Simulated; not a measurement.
# Scatterers in a linear Y chain, part 2 of 5

Wanted: T(E), conductance and thermopower of the chain with each of a few defects.

DFT PBEsol, plane waves, PAW; relaxation of a chain's period (the session's first sound run).

So far. Step 2 (Relaxing the period): The cell's length comes to 2.918 Å with no moment. That is -17 % against the start, more than a small adjustment.

## (3) The perfect wire

This step: DFT PBEsol, plane waves, PAW; channels and complex bands of a perfect chain.

At the relaxed period the Bloch states of the perfect chain are found at each energy: those that move forward count the open channels, and those that decay describe how a disturbance dies away inside the wire itself. An energy step of 0.035 eV is under the 0.039 eV that the program asks for its thermal average at 300 K.

Input file input.yaml:

```yaml
crystal:
  lattice:
    - [7.5, 0.0, 0.0]
    - [0.0, 7.5, 0.0]
    - [0.0, 0.0, 2.9178036147]
  atoms:
    - { symbol: "Y", position: [0.5, 0.5, 0.0] }
kpoints:
  mp_grid: { grid: [1, 1, 28] }
scf:
  occupations: { method: fermi_dirac, width: 0.05 }
hamiltonian:
  xc: pbesol
output:
  transmission:
    e_range: [-2, 2]
    de: 0.035
    kmesh: [1, 1]
    reduced_basis: true
    leads: [[0, 0]]
```

On the command line:

```console
$ dft run input.yaml --threads 4 --pin off --max-ram 8192MiB --backend cpu --events-out ev --progress --plain --runs-dir out
```

Numbers of over 12 decimals in the logs are rounded to 6 here.

The program printed:

```text
[...]
Crystal: 1 atoms, lattice volume = 164.126 Å³
Basis set: ecut = 420 eV, 3225 PW (Γ)
Bands: 10, of which v1, the nominal top of the filled ones, is band 6 counted from 1 (5 counted from 0)
Symmetry: 16 space group operations
[...]
k-points: 15 of 28
[...]
SCF iter   1: F=—  HF=-3792.077662 eV  |F-HF|=—  |Δ(HF+E_count)|=         —  Δρ=6.58e-3  dr2=9.58e-2  ethr=1.77e-3  ⟨swp⟩=4.8  Hψ=874  notcnv=0
[...]
SCF iter   7: F=-3792.070912 eV  HF=-3792.070912 eV  |F-HF|=1.95e-9  |Δ(HF+E_count)|=   1.70e-7  Δρ=2.58e-6  dr2=6.35e-9  ethr=9.09e-10  ⟨swp⟩=3.1  Hψ=545  notcnv=0
SCF 1 converged in 7 iterations: F = -3792.070912 eV  dr2 = 6.35e-9
[...]
transmission: 4 of 24 steps passed
transmission: 8 of 24 steps passed
[...]
transmission: 24 of 24 steps passed
SCF converged after 7 iterations
Free energy (F): -3792.070912 eV
[...]
Internal energy: -3792.050878 eV  (E = F + TS)
E sigma→0 (E₀):  -3792.060895 eV
Entropy (-TS):   -0.020034 eV (-20.034 meV/atom)
Fermi energy:    -0.420187 eV
[...]
--- Band table (eV; the first three rows and the last of 15) ---
[...]
--- Transmission ---
  basis      : 497 plane waves across, 4 finite elements along
  points     : 1, standing for a mesh of 1 x 1
  filling    : by the input's occupations and mesh, since the crystals that have channels conduct as metals do. If one of these is a semiconductor, that mesh has misplaced its level
  energies   : 115 from -2.000000 to 1.990000 eV about the Fermi level, 0.035000 eV apart; the leads are filled to 0.000000 eV, and channels, transmission and decay are at -0.005000 eV
  crystal 0  : Y1, at the sites [0, 0], period 2.9178 Å: whole cells are its period
    offset         : up to 0.0000 Å between an atom of the period and one for which it stands
    filled         : 16.0 meV over the level at which it is neutral
    channels       : 4.000000e0 a spin
    conductance    : 5.5098e14 S/m² at 300 K; may be off by some 0.0 % by where its bands' edges are placed, 0.0 % from the distance to neutral
```

Wall time 10 s (4 threads of Arm Neoverse V1, shared host); peak memory 0.44 GiB; 36 s of CPU time.

Numbers from this step:

```
energy at zero smearing                                  : -3792.0609 eV
channels at the energy nearest the Fermi level, one spin : 4
conductance of the lead as this run defines it           : 4.000 G₀
band gap                                                 : 0 eV
```

Table of open channels of the lead, one spin by energy, zero at the Fermi level:

| energy (eV) | open channels of the lead, one spin |
| --- | --- |
| -2.000 | 1 |
| -1.790 | 1 |
| -1.615 | 1 |
| -1.405 | 1 |
| -1.195 | 1 |
| -0.985 | 1 |
| -0.810 | 1 |
| -0.600 | 1 |
| -0.390 | 3 |
| -0.215 | 4 |
| -0.005 | 4 |
| 0.205 | 4 |
| 0.415 | 4 |
| 0.590 | 5 |
| 0.800 | 6 |
| 1.010 | 6 |
| 1.185 | 6 |
| 1.395 | 4 |
| 1.605 | 4 |
| 1.815 | 4 |

The slowest values at each energy, most degenerate partners merged, listed up to 1.5 1/Å. The Im kz of the slowest decaying states by energy, zero at the Fermi level:

| energy (eV) | decay 1 (Å⁻¹) | decay 2 (Å⁻¹) | decay 3 (Å⁻¹) | decay 4 (Å⁻¹) |
| --- | --- | --- | --- | --- |
| -2.0000 | 0.525 | 0.550 | 0.879 | 0.948 |
| -1.7550 | 0.481 | 0.499 | 0.837 | 0.907 |
| -1.5100 | 0.432 | 0.445 | 0.792 | 0.864 |
| -1.2650 | 0.374 | 0.389 | 0.744 | 0.819 |
| -0.9850 | 0.291 | 0.317 | 0.683 | 0.762 |
| -0.7400 | 0.186 | 0.244 | 0.625 | 0.709 |
| -0.4950 | 0.145 | 0.560 | 0.649 | 0.872 |
| -0.2500 | 0.484 | 0.582 | 0.830 | 0.957 |
| -0.0050 | 0.392 | 0.505 | 0.785 | 0.922 |
| 0.2400 | 0.266 | 0.410 | 0.736 | 0.885 |
| 0.4850 | 0.280 | 0.682 | 0.846 | 1.08 |
| 0.7650 | 0.609 | 0.800 | 1.04 | 1.15 |
| 1.0100 | 0.529 | 0.757 | 1.000 | 1.12 |
| 1.2550 | 0.400 | 0.711 | 0.962 | 1.09 |
| 1.5000 | 0.308 | 0.661 | 0.923 | 1.06 |
| 1.7450 | 0.338 | 0.608 | 0.881 | 1.03 |

By hand: the program gives 5.5098 × 10^14 S/m² over the cell's cross-section of 56.25 Å² = 5.625 × 10^-19 m², so one cell conducts 3.099 × 10^-4 S. Divided by G0 = 2e²/h = 7.748 × 10^-5 S this is 4.00 G0, a resistance of 3.23 kΩ.

At the computed energy nearest the Fermi level there are 4 channels a spin, and the thermal average gives 4.00 G₀.

## (4) Relaxing the junction, spin none, defect one Y replaced by K

This step: DFT PBEsol, plane waves, PAW; relaxation of a junction in a chain, ends held.

System of this step: linear Y chain, one Y replaced by K. The cell holds 12 atoms: 11 Y and 1 K. Its edges and angles: a = 7.500 Å, b = 7.500 Å, c = 35.248 Å, α = 90.0°, β = 90.0°, γ = 90.0°. Regions: held atoms, 7 atoms (7 Y); free atoms, 5 atoms (4 Y and 1 K). Vacuum lies along a and b. The structure's axis is c.

5 atoms at the defect are free to relax, while 7 stay where the perfect chain has them, so that the ends still repeat as a lead.

Input file input.yaml:

```yaml
crystal:
  lattice:
    - [7.5, 0.0, 0.0]
    - [0.0, 7.5, 0.0]
    - [0.0, 0.0, 35.2476433763]
  atoms:
    - { symbol: "Y", position: [0.5, 0.5, 0.0] }
    - { symbol: "Y", position: [0.5, 0.5, 0.082780105] }
    - { symbol: "Y", position: [0.5, 0.5, 0.16556021] }
    - { symbol: "Y", position: [0.5, 0.5, 0.248340315] }
    - { symbol: "Y", position: [0.5, 0.5, 0.331120419] }
    - { symbol: "Y", position: [0.5, 0.5, 0.413900524] }
    - { symbol: K, position: [0.5, 0.5, 0.5] }
    - { symbol: "Y", position: [0.5, 0.5, 0.586099476] }
    - { symbol: "Y", position: [0.5, 0.5, 0.668879581] }
    - { symbol: "Y", position: [0.5, 0.5, 0.751659685] }
    - { symbol: "Y", position: [0.5, 0.5, 0.83443979] }
    - { symbol: "Y", position: [0.5, 0.5, 0.917219895] }
kpoints:
  mp_grid: { grid: [1, 1, 2] }
scf:
  occupations: { method: fermi_dirac, width: 0.05 }
hamiltonian:
  xc: pbesol
relax:
  constraints: [{ sites: [0, 1, 2, 3, 9, 10, 11] }]
  f_tol: 0.03
  max_steps: 40
```

The program printed:

```text
[...]
Crystal: 12 atoms, lattice volume = 1982.680 Å³
Basis set: ecut = 420 eV, 38813 PW (Γ), exchange–correlation on 108×108×480 points (8 copies of the dense FFT grid, shifted against one another)
Bands: 78, of which v1, the nominal top of the filled ones, is band 65 counted from 1 (64 counted from 0)
Symmetry: 16 space group operations
[...]
k-points: 2
[...]
SCF iter   1: F=—  HF=-43227.334644 eV  |F-HF|=—  |Δ(HF+E_count)|=         —  Δρ=8.03e-3  dr2=7.79e0  ethr=1.77e-3  ⟨swp⟩=7.0  Hψ=549  notcnv=0
[...]
SCF iter  11: F=-43226.980878 eV  HF=-43226.980883 eV  |F-HF|=5.28e-6  |Δ(HF+E_count)|=   2.32e-7  Δρ=8.29e-6  dr2=7.09e-6  ethr=1.73e-8  ⟨swp⟩=6.5  Hψ=533  notcnv=0
SCF 1 converged in 11 iterations: F = -43226.980878 eV  dr2 = 7.09e-6
[...]
relax step   1: F+E_penalty+E_count = -43226.98087765 eV  Δ(F+E_penalty+E_count) = +0.000e0 eV  max|allowed force component| = 1.574e0 eV/Å  Δτ_max = 0.0000 Å  (11 SCF iters, dr2 threshold 2.25e-5 eV, accepted)
[...]
SCF iter   8: F=-43227.454667 eV  HF=-43227.454695 eV  |F-HF|=2.82e-5  |Δ(HF+E_count)|=   9.42e-7  Δρ=2.52e-5  dr2=3.80e-5  ethr=7.69e-8  ⟨swp⟩=4.5  Hψ=639  notcnv=0
SCF 2 converged in 8 iterations: F = -43227.454667 eV  dr2 = 3.80e-5
relax step   2: F+E_penalty+E_count = -43227.45466681 eV  Δ(F+E_penalty+E_count) = -4.738e-1 eV  max|allowed force component| = 9.343e-1 eV/Å  Δτ_max = 0.1961 Å  (8 SCF iters, dr2 threshold 1.00e-4 eV, accepted)
[...]
SCF iter   8: F=-43227.684885 eV  HF=-43227.684887 eV  |F-HF|=2.05e-6  |Δ(HF+E_count)|=   1.22e-6  Δρ=1.00e-5  dr2=4.87e-6  ethr=4.20e-8  ⟨swp⟩=6.0  Hψ=513  notcnv=0
SCF 3 converged in 8 iterations: F = -43227.684885 eV  dr2 = 4.87e-6
relax step   3: F+E_penalty+E_count = -43227.68488454 eV  Δ(F+E_penalty+E_count) = -2.302e-1 eV  max|allowed force component| = 2.442e-1 eV/Å  Δτ_max = 0.1982 Å  (8 SCF iters, dr2 threshold 5.46e-5 eV, accepted)
[...]
relax step   4: F+E_penalty+E_count = -43227.73194627 eV  Δ(F+E_penalty+E_count) = -4.706e-2 eV  max|allowed force component| = 1.147e-1 eV/Å  Δτ_max = 0.1288 Å  (10 SCF iters, dr2 threshold 4.07e-6 eV, accepted)
SCF iter   1: F=—  HF=-43227.744427 eV  |F-HF|=—  |Δ(HF+E_count)|=         —  Δρ=1.22e-3  dr2=3.15e-1  ethr=5.67e-4  ⟨swp⟩=2.0  Hψ=202  notcnv=0
[...]
SCF iter   9: F=-43227.733629 eV  HF=-43227.733629 eV  |F-HF|=5.21e-8  |Δ(HF+E_count)|=   6.55e-8  Δρ=6.94e-7  dr2=6.54e-8  ethr=7.69e-11  ⟨swp⟩=6.5  Hψ=521  notcnv=0
SCF 5 converged in 9 iterations: F = -43227.733629 eV  dr2 = 6.54e-8
relax step   5: F+E_penalty+E_count = -43227.73362865 eV  Δ(F+E_penalty+E_count) = -1.682e-3 eV  max|allowed force component| = 1.661e-2 eV/Å  Δτ_max = 0.0204 Å  (9 SCF iters, accepted)
SCF converged after 9 iterations
Free energy (F): -43227.733629 eV
[...]
Internal energy: -43227.522659 eV  (E = F + TS)
E sigma→0 (E₀):  -43227.628144 eV
Entropy (-TS):   -0.210969 eV (-17.581 meV/atom)
Fermi energy:    -0.472885 eV
[...]
--- Forces (eV/Å), atoms counted from 1 ---
  atom   1  Y     -0.00000000     0.00000000     0.00000000
  atom   2  Y      0.00000000     0.00000000     0.34226728
  atom   3  Y     -0.00000000    -0.00000000    -0.61183111
  atom   4  Y     -0.00000000     0.00000000    -0.04805172
  atom   5  Y      0.00000000     0.00000000    -0.01660718
  atom   6  Y      0.00000000     0.00000000     0.00752684
  atom   7  K      0.00000000     0.00000000     0.00000000
  atom   8  Y      0.00000000     0.00000000    -0.00752684
  atom   9  Y      0.00000000     0.00000000     0.01660718
  atom  10  Y     -0.00000000     0.00000000     0.04805172
  atom  11  Y     -0.00000000     0.00000000     0.61183111
  atom  12  Y      0.00000000     0.00000000    -0.34226728
  max |Σ_I F_I| component: 3.44e-24 eV/Å
--- Relaxed structure (5 steps of the walk, 5 accepted, 0 SCFs on fresh bases) ---
  F+E_penalty+E_count = -43227.73362865 eV   max|allowed force component| = 1.661e-2 eV/Å
  atoms:
    - { symbol: Y, position: [0.5, 0.5, 0.0] }
    - { symbol: Y, position: [0.5, 0.5, 0.082780] }
    - { symbol: Y, position: [0.5, 0.5, 0.165560] }
    - { symbol: Y, position: [0.5, 0.5, 0.248340] }
    - { symbol: Y, position: [0.5, 0.5, 0.324867] }
    - { symbol: Y, position: [0.5, 0.5, 0.399406] }
    - { symbol: K, position: [0.5, 0.5, 0.500000] }
    - { symbol: Y, position: [0.5, 0.5, 0.600594] }
    - { symbol: Y, position: [0.5, 0.5, 0.675133] }
    - { symbol: Y, position: [0.5, 0.5, 0.751660] }
    - { symbol: Y, position: [0.5, 0.5, 0.834440] }
    - { symbol: Y, position: [0.5, 0.5, 0.917220] }
```

It took 30 s on 4 threads; peak memory 2.1 GiB.

Relaxation path:

| step | energy less that of the first step (eV) | largest force component (eV/Å) |
| --- | --- | --- |
| 1 | 0.0000 | 1.5744 |
| 2 | -0.4738 | 0.9344 |
| 3 | -0.7040 | 0.2442 |
| 4 | -0.7511 | 0.1147 |
| 5 | -0.7528 | 0.0166 |

Forces are held to the 16 operations that the run works with; a distortion that breaks them can't arise in this run.

The atoms that moved most (Å):

| atom | dx | dy | dz | length |
| --- | --- | --- | --- | --- |
| Y6 | 0.000 | 0.000 | -0.511 | 0.511 |
| Y8 | 0.000 | 0.000 | 0.511 | 0.511 |
| Y5 | 0.000 | 0.000 | -0.220 | 0.220 |
| Y9 | 0.000 | 0.000 | 0.220 | 0.220 |

The relaxed structure:

```xyz
12
Lattice="7.5000 0.0000 0.0000 0.0000 7.5000 0.0000 0.0000 0.0000 35.2476" Properties=species:S:1:pos:R:3
Y     3.7500    3.7500    0.0000
Y     3.7500    3.7500    2.9178
Y     3.7500    3.7500    5.8356
Y     3.7500    3.7500    8.7534
Y     3.7500    3.7500   11.4508
Y     3.7500    3.7500   14.0781
K     3.7500    3.7500   17.6238
Y     3.7500    3.7500   21.1695
Y     3.7500    3.7500   23.7968
Y     3.7500    3.7500   26.4942
Y     3.7500    3.7500   29.4120
Y     3.7500    3.7500   32.3298
```

Numbers from this step:

| Property | Result |
| --- | --- |
| energy at zero smearing | -43227.6281 eV |

The largest force component on a free atom ends at 0.017 eV/Å, under the limit of 0.03. K ends nearest to Y at 3.55 Å and Y at 3.55 Å. 2 atoms of the wire itself, hydrogen apart, moved by over 0.45 Å, up to 0.51 Å.

(Part 2 of 5 ends here.)

[Logs are printed without paths, hosts, clocks, repeated set-up lines and the standing remarks that a program may print on its own settings, such as how far it seeks lower states.]

[Hosts, paths, dates, database ids (printed as entryN), source tags and the programs' standing remarks are cut or masked in the printed files.]
